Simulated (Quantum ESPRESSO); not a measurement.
# Pt(100) under a row of overlayers, part 8 of 11

Wanted: work-function changes of Pt(100) along a row of adsorbates.

Quantum ESPRESSO 7.5; plane-wave DFT, PBE, GBRV ultrasoft pseudopotentials.

So far. Step 11 (Relaxation with pw.x, Sn overlayer): The relaxation lowers the energy by 44 meV an atom. On the free atoms the largest force ends at 0.009 eV/Å. Step 12 (SCF with pw.x, Sn overlayer, with startingpot = atomic): The message: “c_bands (1): too many bands are not converged”. The message is a late symptom: the SCF loop had diverged, with an estimated accuracy of 3.29e+04 Ry in its last cycle.

## (14) Ground state, Sn overlayer

The run with open boundaries is repeated, now from the density of the periodic run.

File Sn.esm.in:

```
&control
  prefix = 'Sn.esm'
  outdir = './out'
  pseudo_dir = './pseudo'
  calculation = 'scf'
  tprnfor = .true.
/
&system
  ibrav = 0
  nat = 6
  ntyp = 2
  ecutwfc = 40
  ecutrho = 200
  occupations = 'smearing'
  smearing = 'mv'
  degauss = 0.02
  assume_isolated = 'esm'
  esm_bc = 'bc1'
/
&electrons
  conv_thr = 1e-07
  mixing_beta = 0.4
  electron_maxstep = 120
  mixing_mode = 'local-TF'
  startingpot = 'file'
/
ATOMIC_SPECIES
  Pt  195.0840  pt_pbe_v1.4.uspp.F.UPF
  Sn  118.7100  sn_pbe_v1.4.uspp.F.UPF
CELL_PARAMETERS angstrom
  2.77185858225127 0.00000000000000 0.00000000000000
  0.00000000000000 2.77185858225127 0.00000000000000
  0.00000000000000 0.00000000000000 26.84000000000000
ATOMIC_POSITIONS crystal
  Pt  0.000000000000 0.000000000000 -0.190140369800
  Pt  0.500000000000 0.500000000000 -0.117115034500
  Pt  0.000000000000 0.000000000000 -0.044089699200
  Pt  0.500000000000 0.500000000000 0.031385726800
  Pt  0.000000000000 0.000000000000 0.108728235300
  Sn  0.500000000000 0.500000000000 0.190140369800
K_POINTS automatic
  10 10 1 0 0 0
```

Command:

```bash
cp -r out/Sn.esm.pre.save out/Sn.esm.save
OMP_NUM_THREADS=1 mpirun -n 4 pw.x -nk 4 -in Sn.esm.in > Sn.esm.out
```

The program printed:

```text
[banner, memory and clock lines left out]
Program PWSCF v.7.5 starts
[citation notice left out]

[...]
Message from routine setup:
[...]
bravais-lattice index     =            0
     lattice parameter (alat)  =       5.2381  a.u.
     unit-cell volume          =    1391.6219 (a.u.)^3
     number of atoms/cell      =            6
     number of atomic types    =            2
     number of electrons       =        94.00
     number of Kohn-Sham states=           56
     kinetic-energy cutoff     =      40.0000  Ry
     charge density cutoff     =     200.0000  Ry
     scf convergence threshold =      1.0E-07
     mixing beta               =       0.4000
     number of iterations used =            8  local-TF  mixing
     Exchange-correlation=  SLA  PW   PBX  PBC
                           (   1   4   3   4   0   0   0)

     Effective Screening Medium Method
     Boundary Conditions: Vacuum-Slab-Vacuum
     total charge in unit cell        =   0.0000
     grid points for fit at edges     =        4

[...]
PseudoPot. # 1 for Pt read from file:
     ./pseudo/pt_pbe_v1.4.uspp.F.UPF
     Pseudo is Ultrasoft + core correction, Zval = 16.0
     Generated by new atomic code, or converted to UPF format
     Using radial grid of  985 points,  6 beta functions with:
                l(1) =   0
                l(2) =   0
                l(3) =   1
                l(4) =   1
                l(5) =   2
                l(6) =   2
     Q(r) pseudized with  8 coefficients,  rinner =    1.300   1.300   1.300
                                                       1.300   1.300

     PseudoPot. # 2 for Sn read from file:
     ./pseudo/sn_pbe_v1.4.uspp.F.UPF
     Pseudo is Ultrasoft + core correction, Zval = 14.0
     Generated by new atomic code, or converted to UPF format
     Using radial grid of  891 points,  6 beta functions with:
                l(1) =   0
                l(2) =   0
                l(3) =   1
                l(4) =   1
                l(5) =   2
                l(6) =   2
     Q(r) pseudized with  8 coefficients,  rinner =    1.350   1.350   1.350
                                                       1.350   1.350

     atomic species   valence    mass     pseudopotential
     Pt               16.00   195.08400     Pt( 1.00)
     Sn               14.00   118.71000     Sn( 1.00)

      8 Sym. Ops. (no inversion) found

[...]
number of k points=    21  Marzari-Vanderbilt smearing, width (Ry)=  0.0200
[...]
Dense  grid:    66601 G-vectors     FFT dimensions: (  24,  24, 240)

     Smooth grid:    47617 G-vectors     FFT dimensions: (  24,  24, 216)

     The initial density is read from file :
     ./out/Sn.esm.save/charge-density

     negative rho (up, down):  9.007E-01 0.000E+00
     Starting wfcs are   69 randomized atomic wfcs

     per-process dynamical memory:    79.6 Mb

     Self-consistent Calculation

     iteration #  1     ecut=    40.00 Ry     beta= 0.40
     Davidson diagonalization with overlap
     c_bands:  5 eigenvalues not converged
     c_bands:  5 eigenvalues not converged
     c_bands:  5 eigenvalues not converged
     c_bands:  5 eigenvalues not converged
     c_bands:  4 eigenvalues not converged
     c_bands:  5 eigenvalues not converged
     ethr =  1.00E-05,  avg # of iterations = 38.1

     negative rho (up, down):  8.991E-01 0.000E+00

     total energy              =   -1212.58365021 Ry
     estimated scf accuracy    <       4.96923559 Ry

     iteration #  2     ecut=    40.00 Ry     beta= 0.40
[...]
negative rho (up, down):  8.996E-01 0.000E+00

[...]
total energy              =   -1212.61816931 Ry
     estimated scf accuracy    <       0.32731168 Ry

     iteration #  3     ecut=    40.00 Ry     beta= 0.40
[...]
negative rho (up, down):  9.007E-01 0.000E+00

[...]
total energy              =   -1212.62079151 Ry
     estimated scf accuracy    <       0.14703835 Ry

     iteration #  4     ecut=    40.00 Ry     beta= 0.40
[...]
c_bands:  4 eigenvalues not converged
[...]
negative rho (up, down):  9.019E-01 0.000E+00

[...]
total energy              =   -1212.62120324 Ry
     estimated scf accuracy    <       0.00639944 Ry

     iteration #  5     ecut=    40.00 Ry     beta= 0.40
[...]
c_bands:  2 eigenvalues not converged
     c_bands:  2 eigenvalues not converged
     c_bands:  1 eigenvalues not converged
     c_bands:  2 eigenvalues not converged
     c_bands:  1 eigenvalues not converged
     c_bands:  1 eigenvalues not converged
[...]
negative rho (up, down):  9.020E-01 0.000E+00

[...]
total energy              =   -1212.62171836 Ry
     estimated scf accuracy    <       0.00457284 Ry

     iteration #  6     ecut=    40.00 Ry     beta= 0.40
[...]
c_bands:  1 eigenvalues not converged
     c_bands:  1 eigenvalues not converged
[...]
negative rho (up, down):  9.018E-01 0.000E+00

[...]
total energy              =   -1212.62193497 Ry
     estimated scf accuracy    <       0.00432105 Ry

[...]
iteration # 21     ecut=    40.00 Ry     beta= 0.40
[...]
negative rho (up, down):  9.007E-01 0.000E+00

[...]
total energy              =   -1212.62227110 Ry
     estimated scf accuracy    <       0.00000135 Ry

     iteration # 22     ecut=    40.00 Ry     beta= 0.40
[...]
negative rho (up, down):  9.007E-01 0.000E+00

[...]
total energy              =   -1212.62229477 Ry
     estimated scf accuracy    <       0.00000077 Ry

     iteration # 23     ecut=    40.00 Ry     beta= 0.40
[...]
negative rho (up, down):  9.007E-01 0.000E+00

[...]
total energy              =   -1212.62228687 Ry
     estimated scf accuracy    <       0.00000024 Ry

     iteration # 24     ecut=    40.00 Ry     beta= 0.40
[...]
negative rho (up, down):  9.007E-01 0.000E+00

[...]
End of self-consistent calculation

          k = 0.0000 0.0000 0.0000 (  6007 PWs)   bands (ev):

   -57.8013 -57.5849 -57.5695 -57.5695 -57.4591 -57.4591 -57.4535 -57.3067
   -57.3067 -57.2923 -57.2449 -57.2449 -56.9087 -56.9087 -56.8327 -27.1848
   -26.7451 -26.3495 -26.3495 -26.2854 -16.7018 -14.3984 -13.1072 -11.8918
   -11.5163 -11.1679 -11.1294 -10.5586  -9.9475  -9.2675  -8.7698  -8.4025
    -8.2215  -8.2215  -7.4877  -7.4877  -7.3998  -7.2517  -6.6679  -6.5844
    -6.5844  -6.2107  -5.7792  -5.7787  -5.5019  -5.5019  -5.4296  -5.0271
    -4.7603  -4.6359  -4.6359  -3.4731  -1.7515  -0.6359   0.4893   1.0570

          k = 0.0000 0.1000 0.0000 (  5981 PWs)   bands (ev):

   -57.7960 -57.6194 -57.5655 -57.5589 -57.4894 -57.4582 -57.4474 -57.3348
   -57.3039 -57.2888 -57.2656 -57.2445 -56.9319 -56.9071 -56.8307 -27.1387
   -26.7170 -26.3803 -26.3469 -26.3091 -16.4971 -14.1451 -12.8873 -11.6896
   -11.3245 -10.9894 -10.9434 -10.3972  -9.8216  -9.1854  -8.6625  -8.4328
    -8.3135  -8.1622  -7.8933  -7.5424  -7.5150  -7.1455  -6.7864  -6.7040
    -6.6061  -6.2658  -6.0965  -5.9450  -5.7877  -5.4949  -5.2844  -5.1696
    -4.8969  -4.5711  -4.3184  -2.4747  -1.4908  -0.4364   0.6976   1.1133

[...]
the Fermi energy is    -4.8358 ev

!    total energy              =   -1212.62232271 Ry
     estimated scf accuracy    <       0.00000007 Ry
     smearing contrib. (-TS)   =      -0.00147052 Ry
     internal energy E=F+TS    =   -1212.62085219 Ry

     The total energy is F=E-TS. E is the sum of the following terms:
     one-electron contribution =   30315.37246610 Ry
     hartree contribution      =  -15162.66268487 Ry
     xc contribution           =    -327.62153707 Ry
     ewald contribution        =  -16037.70909635 Ry

     convergence has been achieved in  24 iterations

     negative rho (up, down):  9.007E-01 0.000E+00

     Forces acting on atoms (cartesian axes, Ry/au):

     atom    1 type  1   force =     0.00000000    0.00000000   -0.00196520
     atom    2 type  1   force =     0.00000000    0.00000000   -0.01059164
     atom    3 type  1   force =     0.00000000    0.00000000    0.01231028
     atom    4 type  1   force =     0.00000000    0.00000000   -0.00047247
     atom    5 type  1   force =     0.00000000    0.00000000    0.00045408
     atom    6 type  2   force =     0.00000000    0.00000000   -0.00013010

     Total force =     0.016372     Total SCF correction =     0.002059
     SCF correction compared to forces is large: reduce conv_thr to get better values

[...]
```

Elapsed: 2.4 min, on 4 MPI ranks of Arm Neoverse V1, shared host; peak memory 0.58 GiB.

Numbers from this step:

| Quantity | Value |
| --- | --- |
| free energy | -16498.5672 eV |
| Fermi energy | -4.836 eV |
| vacuum line at the lower end of the cell, over the Fermi level | 5.682 eV |
| vacuum line at the upper end of the cell, over the Fermi level | 3.990 eV |

The potential energy, planar mean oscillates, so the rows of the table below give means over windows of 2.01 Å about each position, cut where the curve ends. Its maxima inside the range that stand out by 2 % of the span (Å: eV): -4.1: -2.34, -2.1: -2.69, -0.2: -1.93, 1.9: -1.34, 3.9: -2.12. Its minima: -5.1: -20.9, -3.1: -21.4, -1.2: -21.3, 0.9: -21.1, 2.9: -21.3, 5.1: -21.1.

Electrostatic potential energy of an electron; zero at the Fermi level. Potential energy, planar mean against z; means over each step:

```csv
z (Å),"potential energy, planar mean (eV)"
-12.41,5.68
-10.40,5.68
-8.39,5.66
-6.38,0.361
-4.38,-12.2
-2.37,-12.6
-0.36,-11.7
1.65,-11.1
3.66,-11.2
5.67,-9.91
7.68,3.77
9.70,3.99
11.70,3.99
```

The covered face stands at 3.99 eV against 5.70 eV when clean.

Inside the slab this potential holds the local part of the pseudopotentials, which can be repulsive at the nuclei; only its value in the vacuum has a meaning of its own.

## (15) Projected density of states, Sn overlayer

File Sn.pdos.in:

```
&projwfc
  prefix = 'Sn.esm'
  outdir = './out'
  filpdos = 'Sn.pdos'
  Emin = -12.836
  Emax = -0.836
  DeltaE = 0.1
  ngauss = 0
  degauss = 0.01
/
```

Command:

```bash
OMP_NUM_THREADS=1 mpirun -n 4 projwfc.x -in Sn.pdos.in > Sn.pdos.out
```

The program printed:

```text
[banner, memory and clock lines left out]
Program PROJWFC v.7.5 starts

          URL

     ./out/Sn.esm.save/

     IMPORTANT: XC functional enforced from input :
     Exchange-correlation= PBE
                           (   1   4   3   4   0   0   0)
     Any further DFT definition will be discarded
     Please, verify this is what you really want

     negative rho (up, down):  9.007E-01 0.000E+00

     Gaussian broadening (read from input): ngauss,degauss=   0    0.010000

     Calling projwave ....
     one sub-group per band group will be used

     linear algebra parallelized on   4 procs

  Problem Sizes
  natomwfc =           69
  nx       =           35
  nbnd     =           56
  nkstot   =           21
  npwx     =         1588
  nkb      =          108

     Atomic states used for projection
     (read from pseudopotential files):

     state #   1: atom   1 (Pt ), wfc  1 (l=1 m= 1)
     state #   2: atom   1 (Pt ), wfc  1 (l=1 m= 2)
     state #   3: atom   1 (Pt ), wfc  1 (l=1 m= 3)
     state #   4: atom   1 (Pt ), wfc  2 (l=2 m= 1)
     state #   5: atom   1 (Pt ), wfc  2 (l=2 m= 2)
     state #   6: atom   1 (Pt ), wfc  2 (l=2 m= 3)
     state #   7: atom   1 (Pt ), wfc  2 (l=2 m= 4)
     state #   8: atom   1 (Pt ), wfc  2 (l=2 m= 5)
     state #   9: atom   1 (Pt ), wfc  3 (l=0 m= 1)
     state #  10: atom   1 (Pt ), wfc  4 (l=1 m= 1)
     state #  11: atom   1 (Pt ), wfc  4 (l=1 m= 2)
     state #  12: atom   1 (Pt ), wfc  4 (l=1 m= 3)
     state #  13: atom   2 (Pt ), wfc  1 (l=1 m= 1)
     state #  14: atom   2 (Pt ), wfc  1 (l=1 m= 2)
     state #  15: atom   2 (Pt ), wfc  1 (l=1 m= 3)
     state #  16: atom   2 (Pt ), wfc  2 (l=2 m= 1)
     state #  17: atom   2 (Pt ), wfc  2 (l=2 m= 2)
     state #  18: atom   2 (Pt ), wfc  2 (l=2 m= 3)
     state #  19: atom   2 (Pt ), wfc  2 (l=2 m= 4)
     state #  20: atom   2 (Pt ), wfc  2 (l=2 m= 5)
     state #  21: atom   2 (Pt ), wfc  3 (l=0 m= 1)
     state #  22: atom   2 (Pt ), wfc  4 (l=1 m= 1)
     state #  23: atom   2 (Pt ), wfc  4 (l=1 m= 2)
     state #  24: atom   2 (Pt ), wfc  4 (l=1 m= 3)
     state #  25: atom   3 (Pt ), wfc  1 (l=1 m= 1)
     state #  26: atom   3 (Pt ), wfc  1 (l=1 m= 2)
     state #  27: atom   3 (Pt ), wfc  1 (l=1 m= 3)
     state #  28: atom   3 (Pt ), wfc  2 (l=2 m= 1)
     state #  29: atom   3 (Pt ), wfc  2 (l=2 m= 2)
     state #  30: atom   3 (Pt ), wfc  2 (l=2 m= 3)
     state #  31: atom   3 (Pt ), wfc  2 (l=2 m= 4)
     state #  32: atom   3 (Pt ), wfc  2 (l=2 m= 5)
     state #  33: atom   3 (Pt ), wfc  3 (l=0 m= 1)
     state #  34: atom   3 (Pt ), wfc  4 (l=1 m= 1)
     state #  35: atom   3 (Pt ), wfc  4 (l=1 m= 2)
     state #  36: atom   3 (Pt ), wfc  4 (l=1 m= 3)
     state #  37: atom   4 (Pt ), wfc  1 (l=1 m= 1)
     state #  38: atom   4 (Pt ), wfc  1 (l=1 m= 2)
     state #  39: atom   4 (Pt ), wfc  1 (l=1 m= 3)
     state #  40: atom   4 (Pt ), wfc  2 (l=2 m= 1)
     state #  41: atom   4 (Pt ), wfc  2 (l=2 m= 2)
     state #  42: atom   4 (Pt ), wfc  2 (l=2 m= 3)
     state #  43: atom   4 (Pt ), wfc  2 (l=2 m= 4)
     state #  44: atom   4 (Pt ), wfc  2 (l=2 m= 5)
     state #  45: atom   4 (Pt ), wfc  3 (l=0 m= 1)
     state #  46: atom   4 (Pt ), wfc  4 (l=1 m= 1)
     state #  47: atom   4 (Pt ), wfc  4 (l=1 m= 2)
     state #  48: atom   4 (Pt ), wfc  4 (l=1 m= 3)
     state #  49: atom   5 (Pt ), wfc  1 (l=1 m= 1)
     state #  50: atom   5 (Pt ), wfc  1 (l=1 m= 2)
     state #  51: atom   5 (Pt ), wfc  1 (l=1 m= 3)
     state #  52: atom   5 (Pt ), wfc  2 (l=2 m= 1)
     state #  53: atom   5 (Pt ), wfc  2 (l=2 m= 2)
     state #  54: atom   5 (Pt ), wfc  2 (l=2 m= 3)
     state #  55: atom   5 (Pt ), wfc  2 (l=2 m= 4)
     state #  56: atom   5 (Pt ), wfc  2 (l=2 m= 5)
     state #  57: atom   5 (Pt ), wfc  3 (l=0 m= 1)
     state #  58: atom   5 (Pt ), wfc  4 (l=1 m= 1)
     state #  59: atom   5 (Pt ), wfc  4 (l=1 m= 2)
     state #  60: atom   5 (Pt ), wfc  4 (l=1 m= 3)
     state #  61: atom   6 (Sn ), wfc  1 (l=2 m= 1)
     state #  62: atom   6 (Sn ), wfc  1 (l=2 m= 2)
     state #  63: atom   6 (Sn ), wfc  1 (l=2 m= 3)
     state #  64: atom   6 (Sn ), wfc  1 (l=2 m= 4)
     state #  65: atom   6 (Sn ), wfc  1 (l=2 m= 5)
     state #  66: atom   6 (Sn ), wfc  2 (l=0 m= 1)
     state #  67: atom   6 (Sn ), wfc  3 (l=1 m= 1)
     state #  68: atom   6 (Sn ), wfc  3 (l=1 m= 2)
     state #  69: atom   6 (Sn ), wfc  3 (l=1 m= 3)

[... projections of each state ...]
Lowdin Charges:

     Atom #   1: total charge =  15.9686, s =  0.4483,
     Atom #   1: total charge =  15.9686, p =  6.7875, pz=  2.1819, px=  2.3028, py=  2.3028,
     Atom #   1: total charge =  15.9686, d =  8.7327, dz2=  1.8462, dxz=  1.7455, dyz=  1.7455, dx2-y2=  1.5884, dxy=  1.8071,
     Atom #   2: total charge =  16.0066, s =  0.3540,
     Atom #   2: total charge =  16.0066, p =  7.0291, pz=  2.3645, px=  2.3323, py=  2.3323,
     Atom #   2: total charge =  16.0066, d =  8.6235, dz2=  1.8304, dxz=  1.6391, dyz=  1.6391, dx2-y2=  1.6744, dxy=  1.8406,
     Atom #   3: total charge =  15.9883, s =  0.3492,
     Atom #   3: total charge =  15.9883, p =  6.9961, pz=  2.3351, px=  2.3305, py=  2.3305,
     Atom #   3: total charge =  15.9883, d =  8.6430, dz2=  1.8163, dxz=  1.6693, dyz=  1.6693, dx2-y2=  1.6675, dxy=  1.8206,
     Atom #   4: total charge =  16.0365, s =  0.3571,
     Atom #   4: total charge =  16.0365, p =  6.9977, pz=  2.3398, px=  2.3290, py=  2.3290,
     Atom #   4: total charge =  16.0365, d =  8.6817, dz2=  1.7907, dxz=  1.7099, dyz=  1.7099, dx2-y2=  1.6222, dxy=  1.8491,
     Atom #   5: total charge =  16.3886, s =  0.4628,
     Atom #   5: total charge =  16.3886, p =  7.0939, pz=  2.3589, px=  2.3675, py=  2.3675,
     Atom #   5: total charge =  16.3886, d =  8.8319, dz2=  1.7983, dxz=  1.7574, dyz=  1.7574, dx2-y2=  1.6389, dxy=  1.8798,
     Atom #   6: total charge =  13.5147, s =  1.3098,
     Atom #   6: total charge =  13.5147, p =  2.2196, pz=  0.7964, px=  0.7116, py=  0.7116,
     Atom #   6: total charge =  13.5147, d =  9.9853, dz2=  1.9972, dxz=  1.9977, dyz=  1.9977, dx2-y2=  1.9946, dxy=  1.9981,
     Spilling Parameter:   0.0010

Note: The following floating-point exceptions are signalling: IEEE_DIVIDE_BY_ZERO IEEE_UNDERFLOW_FLAG
Note: The following floating-point exceptions are signalling: IEEE_DIVIDE_BY_ZERO IEEE_UNDERFLOW_FLAG
Note: The following floating-point exceptions are signalling: IEEE_DIVIDE_BY_ZERO IEEE_UNDERFLOW_FLAG
Note: The following floating-point exceptions are signalling: IEEE_DIVIDE_BY_ZERO IEEE_UNDERFLOW_FLAG
```

It took 1.8 s on 4 MPI ranks; peak memory 0.09 GiB.

Read from the output:

- spilling of the projection: 0.001

Projected DOS an atom over height of the atomic layer and energy from the Fermi level. Columns are the atomic layers from the bottom up.

Ten even steps from '_' (0.07 states/eV) to '@' (2.49 states/eV), each cell a mean:
```
..____....::
____________
--::::::....
######++==..
**++++**==..
@@++--++==__
%%====++++__
%%==******..
##--====##..
%%====**%%..
++++++==++..
##%%@@##%%..
====****##..
==****++##..
--++====++..
::++--++==__
--##==++--__
::****==--__
__----::::__
__::::....__
____________
____________
```
Columns: height of the atomic layer (Å) from -5.10 to 5.10 (not evenly spaced); rows upwards: energy from the Fermi level (eV) from -8.00 to 1.50.

The atomic orbitals miss 0.1 % of the occupied states; for empty states the projections can miss much more.

(Part 8 of 11 ends here.)

[Logs are printed without paths, hosts, clocks, repeated set-up lines and the standing remarks that a program may print on its own settings, such as how far it seeks lower states.]

[Hosts, paths, dates, database ids (printed as entryN), source tags and the programs' standing remarks are cut or masked in the printed files.]

[Maps of the electrostatic potential energy from the unnamed code leave out the sawtooth potential of an applied field or a dipole correction, so their vacuum need not be flat; planar profiles and work functions include it.]
